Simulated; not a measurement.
**Ag(111) / 2 × (2 Pt(111), 2 Ag(111)) / Ag(111): do interface resistances add?**

Aim: resistance against the number of bilayers, first Ag(111) / 2 × (2 Pt(111), 2 Ag(111)) / Ag(111).

Main program and level: unnamed code; plane-wave DFT, PBE, PAW files; ballistic transport by layer matching (Landauer), zero bias; PAW set soft_1.

Most raw output is cut from this account.

## (1) Set-up

The cell holds 15 atoms: 11 Ag and 4 Pt. Cell: a = 2.889 Å, b = 2.889 Å, c = 34.294 Å, α = 90.0°, β = 90.0°, γ = 120.0°. It derives from Ag and Pt. Regions: lead, 9 atoms (9 Ag); films, 6 atoms (4 Pt and 2 Ag). The structure is stacked along c, and the current runs across the ab planes.

As a file:

```cif
data_structure
_symmetry_space_group_name_H-M 'P 1'
_symmetry_Int_Tables_number 1
_cell_length_a 2.8894
_cell_length_b 2.8894
_cell_length_c 34.2937
_cell_angle_alpha 90.000
_cell_angle_beta 90.000
_cell_angle_gamma 120.000
_cell_volume 247.94
loop_
_atom_site_label
_atom_site_type_symbol
_atom_site_fract_x
_atom_site_fract_y
_atom_site_fract_z
_atom_site_occupancy
Ag1 Ag 0.00000 0.00000 0.03440 1
Ag2 Ag 0.33333 0.66667 0.10319 1
Ag3 Ag 0.66667 0.33333 0.17198 1
Ag4 Ag 0.00000 0.00000 0.24078 1
Pt5 Pt 0.33333 0.66667 0.30558 1
Pt6 Pt 0.66667 0.33333 0.36640 1
Ag7 Ag 0.00000 0.00000 0.43121 1
Ag8 Ag 0.33333 0.66667 0.50000 1
Pt9 Pt 0.66667 0.33333 0.56481 1
Pt10 Pt 0.00000 0.00000 0.62563 1
Ag11 Ag 0.33333 0.66667 0.69043 1
Ag12 Ag 0.66667 0.33333 0.75922 1
Ag13 Ag 0.00000 0.00000 0.82802 1
Ag14 Ag 0.33333 0.66667 0.89681 1
Ag15 Ag 0.66667 0.33333 0.96560 1
```

## (2) With 2 films

The film is laid into the lead at the lead's in-plane lattice, and the cell closes on the lead's own image. The mesh across the current, 28×28, is finer than the density's, because channels open and close sharply across the zone. Energies from -1 to 1 eV in steps of 0.036 eV cover the slope of the Fermi function at 300 K, so the program can form a conductance.

input.yaml

```yaml
crystal:
  lattice:
    - [2.8893797293, 0.0, 0.0]
    - [-1.4446898646, 2.5022762467, 0.0]
    - [0.0, 0.0, 34.2937441036]
  atoms:
    - { symbol: Ag, position: [0.0, 0.0, 0.0343964873] }
    - { symbol: Ag, position: [0.3333333333, 0.6666666667, 0.103189462] }
    - { symbol: Ag, position: [0.6666666667, 0.3333333333, 0.1719824367] }
    - { symbol: Ag, position: [0.0, 0.0, 0.2407754114] }
    - { symbol: Pt, position: [0.3333333333, 0.6666666667, 0.3055815585] }
    - { symbol: Pt, position: [0.6666666667, 0.3333333333, 0.3664008782] }
    - { symbol: Ag, position: [0.0, 0.0, 0.4312070253] }
    - { symbol: Ag, position: [0.3333333333, 0.6666666667, 0.5] }
    - { symbol: Pt, position: [0.6666666667, 0.3333333333, 0.5648061472] }
    - { symbol: Pt, position: [0.0, 0.0, 0.6256254668] }
    - { symbol: Ag, position: [0.3333333333, 0.6666666667, 0.6904316139] }
    - { symbol: Ag, position: [0.6666666667, 0.3333333333, 0.7592245886] }
    - { symbol: Ag, position: [0.0, 0.0, 0.8280175633] }
    - { symbol: Ag, position: [0.3333333333, 0.6666666667, 0.896810538] }
    - { symbol: Ag, position: [0.6666666667, 0.3333333333, 0.9656035127] }
kpoints:
  mp_grid: { grid: [15, 15, 1] }
hamiltonian:
  xc: pbe
  pseudopotentials: { kind: paw, paw: { folder: soft_1 } }
scf:
  occupations: { method: fermi_dirac, width: 0.1 }
output:
  transmission: { leads: [[0, 1]], kmesh: [28, 28], e_range: [-1.0, 1.0], de: 0.036 }
  write_potential: true
  write_density: true
  volumetric_format: npy
  elf: true
```

The run is started by

```
> dft run input.yaml --threads 4 --pin off --max-ram 8192MiB --backend cpu --events-out ev --progress --plain --runs-dir out
```

The job ended after 2 min (4 threads of Intel Xeon Platinum 8259CL at 2.50GHz (Skylake/Cascade Lake), shared host; peak memory 1.6 GiB).

This step gave:

* free energy: -133595.1537 eV
* energy at zero smearing: -133595.0099 eV
* Fermi energy: 18.64 eV
* cell area: 7.230 Å²
* step of the lead's potential: 11.7 meV
* ballistic conductance of the lead: 8.43e14 S/m²
* estimated errors of the lead's conductance: 0, 3.6, 0 % (band edges, k-mesh, distance from neutral)
* lead conductance per cell: 0.7871 G₀
* conductance of the junction: 4.61e14 S/m²
* junction conductance per cell: 0.4306 G₀
* estimated errors of the junction's conductance: 0.1, 0, 6.1, 9.1, 5.8 % (energy step, band edges, k-mesh, leads' steps, distance from neutral)
* area resistance that the stack adds (contact term taken off, spin by spin): 0.9814 fΩ m²

Per spin. The transmission, zone mean by energy, zero at the Fermi level:

| energy (eV) | transmission, zone mean |
| --- | --- |
| -1.000 | 0.459 |
| -0.964 | 0.464 |
| -0.928 | 0.505 |
| -0.892 | 0.475 |
| -0.856 | 0.482 |
| -0.784 | 0.493 |
| -0.748 | 0.502 |
| -0.712 | 0.504 |
| -0.676 | 0.474 |
| -0.640 | 0.474 |
| -0.568 | 0.470 |
| -0.532 | 0.432 |
| -0.460 | 0.448 |
| -0.424 | 0.436 |
| -0.352 | 0.429 |
| -0.316 | 0.415 |
| -0.244 | 0.329 |
| -0.208 | 0.310 |
| -0.136 | 0.343 |
| -0.100 | 0.359 |
| -0.028 | 0.405 |
| 0.008 | 0.446 |
| 0.080 | 0.485 |
| 0.116 | 0.488 |
| 0.188 | 0.498 |
| 0.224 | 0.497 |
| 0.296 | 0.501 |
| 0.332 | 0.506 |
| 0.404 | 0.523 |
| 0.440 | 0.534 |
| 0.512 | 0.525 |
| 0.548 | 0.524 |
| 0.620 | 0.528 |
| 0.656 | 0.531 |
| 0.728 | 0.545 |
| 0.764 | 0.562 |
| 0.836 | 0.526 |
| 0.872 | 0.525 |
| 0.944 | 0.547 |
| 0.980 | 0.539 |

Per spin. Open channels, zone mean, lead against energy, zero at the Fermi level:

| energy (eV) | open channels, zone mean, lead |
| --- | --- |
| -1.000 | 0.690 |
| -0.892 | 0.690 |
| -0.820 | 0.698 |
| -0.712 | 0.698 |
| -0.640 | 0.698 |
| -0.532 | 0.767 |
| -0.424 | 0.800 |
| -0.352 | 0.792 |
| -0.244 | 0.792 |
| -0.136 | 0.792 |
| -0.064 | 0.792 |
| 0.008 | 0.784 |
| 0.044 | 0.784 |
| 0.116 | 0.830 |
| 0.224 | 0.846 |
| 0.332 | 0.846 |
| 0.404 | 0.838 |
| 0.512 | 0.838 |
| 0.620 | 0.838 |
| 0.692 | 0.838 |
| 0.800 | 0.823 |
| 0.872 | 0.846 |
| 0.980 | 0.869 |

Transmission over k1 and k2. At 0.0080 eV from the Fermi level.

Ten even steps from '_' (0.000) to '@' (0.999), each cell a mean:
```
__@@%%::::..__________..::%%%%::________________________
__++**%%@@##::++====**==@@####%%________________________
____@@@@%%@@++##****##==%%@@@@%%**______________________
____**%%@@@@@@%%##****##%%@@@@@@@@++____________________
____----%%@@@@@@@@######@@@@@@@@%%::++__________________
____::##**##@@@@@@@@@@@@@@@@@@@@@@**##==..______________
____--******##@@@@%%%%@@@@%%%%@@@@##****++::____________
____==##******%%@@%%::::::::::##@@%%******%%--__________
____##==######%%@@@@::________..##@@%%%%####--##--______
__++%%%%@@@@@@@@@@%%::__________..++@@@@@@@@@@@@@@==++__
##@@**@@@@@@@@@@@@##::______________--%%@@@@@@@@@@@@**##
____##++%%@@@@@@@@@@%%--____________::%%@@@@@@@@@@%%####
________++##++%%%%%%@@@@++..________::@@@@@@%%%%##++%%__
__________::--%%****##%%@@**........::%%@@%%********==__
______________--******##@@@@####%%%%##%%@@@@##******--__
________________::++##**@@@@@@@@@@@@@@@@@@@@@@##**##::__
__________________..**==%%@@@@@@@@####%%@@@@@@@@##++--__
____________________..==%%@@@@@@%%##****##@@@@@@@@**++__
________________________%%%%@@@@%%********####@@@@%%@@__
__________________________%%%%%%@@--##++++##::%%@@@@**--
__________________________==##%%==::..........::==--##@@
##__________________________@@::____________________::::
```
Columns: k1 (b1) from -0.5 to 0.464; rows upwards: k2 (b2) from -0.5 to 0.464.

Open channels over k1 and k2. At 0.0080 eV from the Fermi level.

Ten even steps from '0' (0.00) to '9' (1.00), each cell a mean:
```
9999999999999999900000000007
9999999999999999940000000000
9999999999999999996000000000
9999999999999999999800000000
9999999999999999999992000000
9999999999999999999999500000
9999999999999999999999970000
9999999999999999999999999100
9999999999996669999999999933
9999999999990004999999999999
9999999999990000299999999999
9999999999999200099999999999
9559999999999944499999999999
9003999999999999999999999999
9000199999999999999999999999
9000007999999999999999999999
9000000599999999999999999999
9000000029999999999999999999
9000000000899999999999999999
9000000000069999999999999999
9500000000009999999999999999
9977777777779999999999999999
```
Columns: k1 (b1) from -0.5 to 0.464; rows upwards: k2 (b2) from -0.5 to 0.464.

Valence density in the ca plane at fractional y = 0.000, with atoms of Ag and Pt within 0.2 Å of it. It is the smooth field of the valence electrons, not physical close to the nuclei.

Values in e/Å³, 5 rows by 16 columns, each cell a mean:
```
 7  0  0  0  0  0  5  7  0  0  0  0  1 10  1  0
 1  0  1  0  1  0  1  1  0  1  0  1  0  1  0  1
 0  0  1  0  1  0  0  0  1  1  1  1  0  0  0  1
 2  0  0  0  0  0  1  2  0  1  0  1  0  2  0  0
10  0  0  0  0  0  7 10  0  0  0  0  1 14  2  0
```
Columns run along c (16.0 Å, from fractional 0.04 to 0.51 of the cell), rows up along a (2.9 Å). Atoms in or near the plane, at fractional coordinates: Ag at (0.24, 0.00), Ag at (0.43, 0.00).

ELF in the ca plane at fractional y = 0.000, with atoms of Ag and Pt within 0.2 Å of it. It is the smooth field of the valence electrons, not physical close to the nuclei.

Ten even steps from '0' (0.13) to '9' (0.82), each cell a mean:
```
75200000000000001368631111100011111468530000
43100000000000000244410111111111110244310000
11000121000122100011101123211123211011100012
00000232100133100000001234322234321000000023
00000222100122100000001233322234311000000022
32100111000011000123210122211122210133210011
64200000000000000356520111100011111356420000
96300000000000101479731111000011101479631000
```
Columns run along c (16.0 Å, from fractional 0.04 to 0.51 of the cell), rows up along a (2.9 Å). Atoms in or near the plane, at fractional coordinates: Ag at (0.24, 0.00), Ag at (0.43, 0.00).

Electrostatic potential energy in the ca plane at fractional y = 0.000, with atoms of Ag and Pt within 0.2 Å of it. With pseudopotentials it is smooth inside the atoms' cores, unlike the true potential.

Ten even steps from '0' (-9 eV) to '9' (21 eV), each cell a mean:
```
30389999999999997104117999999999996014028999
01699888999988898500158987899987898400169988
57898645899754799865689853578743689865789864
89998423788622589998999730268610489998999842
78998534798633689987899741378631589987899853
24799767899876899732379876789866788622479986
10489989999999998201028998999998997101048999
70289999999999997127217999999999996037128999
```
Columns run along c (16.0 Å, from fractional 0.04 to 0.51 of the cell; values clipped at the 3rd and 97th percentile), rows up along a (2.9 Å). Atoms in or near the plane, at fractional coordinates: Ag at (0.24, 0.00), Ag at (0.43, 0.00).

The lead's potential steps by 12 meV from period to period, small in itself. The program estimates the junction's conductance to 6.1 % from the k-mesh, 5.8 % from the leads' distance from neutral and 9.1 % from their steps.

By hand: 1/G − 1/G_lead = 1/0.4615 − 1/0.8435 = 0.981 fΩ m² with G in 10¹⁵ S/m².

## (3) With 3 films, bilayers 3

The stack now holds 3 films; the k-mesh follows the cell, and the energies span -0.27 to 0.27 eV.

System of this step: Ag(111) / 3 × (2 Pt(111), 2 Ag(111)) / Ag(111). The cell holds 18 atoms: 12 Ag and 6 Pt. Cell: a = 2.889 Å, b = 2.889 Å, c = 40.824 Å, α = 90.0°, β = 90.0°, γ = 120.0°. It derives from Ag and Pt. Regions: lead, 8 atoms (8 Ag); films, 10 atoms (6 Pt and 4 Ag). The structure is stacked along c, and the current runs across the ab planes.

input.yaml

```yaml
crystal:
  lattice:
    - [2.8893797293, 0.0, 0.0]
    - [-1.4446898646, 2.5022762467, 0.0]
    - [0.0, 0.0, 40.8243571406]
  atoms:
    - { symbol: Ag, position: [0.0, 0.0, 0.0288941313] }
    - { symbol: Ag, position: [0.3333333333, 0.6666666667, 0.0866823939] }
    - { symbol: Ag, position: [0.6666666667, 0.3333333333, 0.1444706564] }
    - { symbol: Ag, position: [0.0, 0.0, 0.202258919] }
    - { symbol: Pt, position: [0.3333333333, 0.6666666667, 0.2566981211] }
    - { symbol: Pt, position: [0.6666666667, 0.3333333333, 0.3077882626] }
    - { symbol: Ag, position: [0.0, 0.0, 0.3622274646] }
    - { symbol: Ag, position: [0.3333333333, 0.6666666667, 0.4200157272] }
    - { symbol: Pt, position: [0.6666666667, 0.3333333333, 0.4744549292] }
    - { symbol: Pt, position: [0.0, 0.0, 0.5255450708] }
    - { symbol: Ag, position: [0.3333333333, 0.6666666667, 0.5799842728] }
    - { symbol: Ag, position: [0.6666666667, 0.3333333333, 0.6377725354] }
    - { symbol: Pt, position: [0.0, 0.0, 0.6922117374] }
    - { symbol: Pt, position: [0.3333333333, 0.6666666667, 0.7433018789] }
    - { symbol: Ag, position: [0.6666666667, 0.3333333333, 0.797741081] }
    - { symbol: Ag, position: [0.0, 0.0, 0.8555293436] }
    - { symbol: Ag, position: [0.3333333333, 0.6666666667, 0.9133176061] }
    - { symbol: Ag, position: [0.6666666667, 0.3333333333, 0.9711058687] }
kpoints:
  mp_grid: { grid: [15, 15, 1] }
hamiltonian:
  xc: pbe
  pseudopotentials: { kind: paw, paw: { folder: soft_1 } }
scf:
  occupations: { method: fermi_dirac, width: 0.1 }
output:
  transmission:
    leads: [[0, 1]]
    kmesh: [28, 28]
    e_range: [-0.27, 0.27]
    de: 0.036
  write_potential: true
  write_density: true
  volumetric_format: npy
```

It took 92 s on 4 threads; peak memory 2 GiB; 5.5 min of CPU time.

Numbers from this step:

* free energy: -166234.9971 eV
* energy at zero smearing: -166234.8012 eV
* Fermi energy: 18.98 eV
* step of the lead's potential: 4 meV
* ballistic conductance of the lead: 8.44e14 S/m²
* lead conductance per cell: 0.7873 G₀
* conductance of the junction: 4.42e14 S/m²
* junction conductance per cell: 0.4120 G₀
* estimated errors of the junction's conductance: 0.1, 0, 7.9, 4, 7.5 % (energy step, band edges, k-mesh, leads' steps, distance from neutral)
* area resistance that the stack adds (contact term taken off, spin by spin): 1.080 fΩ m²

Per spin. The transmission, zone mean by energy, zero at the Fermi level:

| energy (eV) | transmission, zone mean |
| --- | --- |
| -0.270 | 0.329 |
| -0.234 | 0.305 |
| -0.198 | 0.295 |
| -0.162 | 0.297 |
| -0.126 | 0.306 |
| -0.090 | 0.328 |
| -0.054 | 0.358 |
| -0.018 | 0.390 |
| 0.018 | 0.450 |
| 0.054 | 0.454 |
| 0.090 | 0.450 |
| 0.126 | 0.467 |
| 0.162 | 0.481 |
| 0.198 | 0.486 |
| 0.234 | 0.490 |
| 0.270 | 0.487 |

The conductance of the junction is 4.4e14 S/m², 4.3 % under the 4.6e14 S/m² of the last finished run, within the error estimates, leads' steps apart, of 6.1 and 7.9 %.

## (4) With 4 films, bilayers 4

The stack now holds 4 films; the k-mesh follows the cell, and the energies span -0.27 to 0.27 eV.

System of this step: Ag(111) / 4 × (2 Pt(111), 2 Ag(111)) / Ag(111). The cell holds 24 atoms: 16 Ag and 8 Pt. Its edges and angles: a = 2.889 Å, b = 2.889 Å, c = 54.432 Å, α = 90.0°, β = 90.0°, γ = 120.0°. It derives from Ag and Pt. Regions: lead, 10 atoms (10 Ag); films, 14 atoms (8 Pt and 6 Ag). The structure is stacked along c, and the current runs across the ab planes.

input.yaml

```yaml
crystal:
  lattice:
    - [2.8893797293, 0.0, 0.0]
    - [-1.4446898646, 2.5022762467, 0.0]
    - [0.0, 0.0, 54.4324761875]
  atoms:
    - { symbol: Ag, position: [0.0, 0.0, 0.0216705985] }
    - { symbol: Ag, position: [0.3333333333, 0.6666666667, 0.0650117954] }
    - { symbol: Ag, position: [0.6666666667, 0.3333333333, 0.1083529923] }
    - { symbol: Ag, position: [0.0, 0.0, 0.1516941893] }
    - { symbol: Pt, position: [0.3333333333, 0.6666666667, 0.1925235908] }
    - { symbol: Pt, position: [0.6666666667, 0.3333333333, 0.2308411969] }
    - { symbol: Ag, position: [0.0, 0.0, 0.2716705985] }
    - { symbol: Ag, position: [0.3333333333, 0.6666666667, 0.3150117954] }
    - { symbol: Pt, position: [0.6666666667, 0.3333333333, 0.3558411969] }
    - { symbol: Pt, position: [0.0, 0.0, 0.3941588031] }
    - { symbol: Ag, position: [0.3333333333, 0.6666666667, 0.4349882046] }
    - { symbol: Ag, position: [0.6666666667, 0.3333333333, 0.4783294015] }
    - { symbol: Pt, position: [0.0, 0.0, 0.5191588031] }
    - { symbol: Pt, position: [0.3333333333, 0.6666666667, 0.5574764092] }
    - { symbol: Ag, position: [0.6666666667, 0.3333333333, 0.5983058107] }
    - { symbol: Ag, position: [0.0, 0.0, 0.6416470077] }
    - { symbol: Pt, position: [0.3333333333, 0.6666666667, 0.6824764092] }
    - { symbol: Pt, position: [0.6666666667, 0.3333333333, 0.7207940153] }
    - { symbol: Ag, position: [0.0, 0.0, 0.7616234169] }
    - { symbol: Ag, position: [0.3333333333, 0.6666666667, 0.8049646138] }
    - { symbol: Ag, position: [0.6666666667, 0.3333333333, 0.8483058107] }
    - { symbol: Ag, position: [0.0, 0.0, 0.8916470077] }
    - { symbol: Ag, position: [0.3333333333, 0.6666666667, 0.9349882046] }
    - { symbol: Ag, position: [0.6666666667, 0.3333333333, 0.9783294015] }
kpoints:
  mp_grid: { grid: [15, 15, 1] }
hamiltonian:
  xc: pbe
  pseudopotentials: { kind: paw, paw: { folder: soft_1 } }
scf:
  occupations: { method: fermi_dirac, width: 0.1 }
output:
  transmission:
    leads: [[0, 1]]
    kmesh: [28, 28]
    e_range: [-0.27, 0.27]
    de: 0.036
  write_potential: true
  write_density: true
  volumetric_format: npy
```

Elapsed: 2.6 min, on 4 threads; peak memory 3.2 GiB; 9.5 min of CPU time.

Numbers from this step:

| Property | Result |
| --- | --- |
| free energy | -221646.6612 eV |
| energy at zero smearing | -221646.4015 eV |
| Fermi energy | 18.99 eV |
| step of the lead's potential | 5.6 meV |
| lead conductance per cell | 0.7874 G₀ |
| conductance of the junction | 4.21e14 S/m² |
| junction conductance per cell | 0.3927 G₀ |
| estimated errors of the junction's conductance | 0.5, 0, 8.4, 7.1, 7.6 % (energy step, band edges, k-mesh, leads' steps, distance from neutral) |
| area resistance that the stack adds (contact term taken off, spin by spin) | 1.191 fΩ m² |

Per spin. Table of transmission, zone mean by energy, zero at the Fermi level:

| energy (eV) | transmission, zone mean |
| --- | --- |
| -0.270 | 0.344 |
| -0.234 | 0.305 |
| -0.198 | 0.291 |
| -0.162 | 0.270 |
| -0.126 | 0.310 |
| -0.090 | 0.328 |
| -0.054 | 0.337 |
| -0.018 | 0.394 |
| 0.018 | 0.406 |
| 0.054 | 0.436 |
| 0.090 | 0.468 |
| 0.126 | 0.479 |
| 0.162 | 0.462 |
| 0.198 | 0.469 |
| 0.234 | 0.466 |
| 0.270 | 0.492 |

The conductance of the junction is 4.2e14 S/m², 4.7 % under the 4.4e14 S/m² of the last finished run, within the error estimates, leads' steps apart, of 7.9 and 8.4 %.

(Continued in part 2 of 2.)

[Logs are printed without paths, hosts, clocks, repeated set-up lines and the standing remarks that a program may print on its own settings, such as how far it seeks lower states.]

[Hosts, paths, dates, database ids (printed as entryN), source tags and the programs' standing remarks are cut or masked in the printed files.]
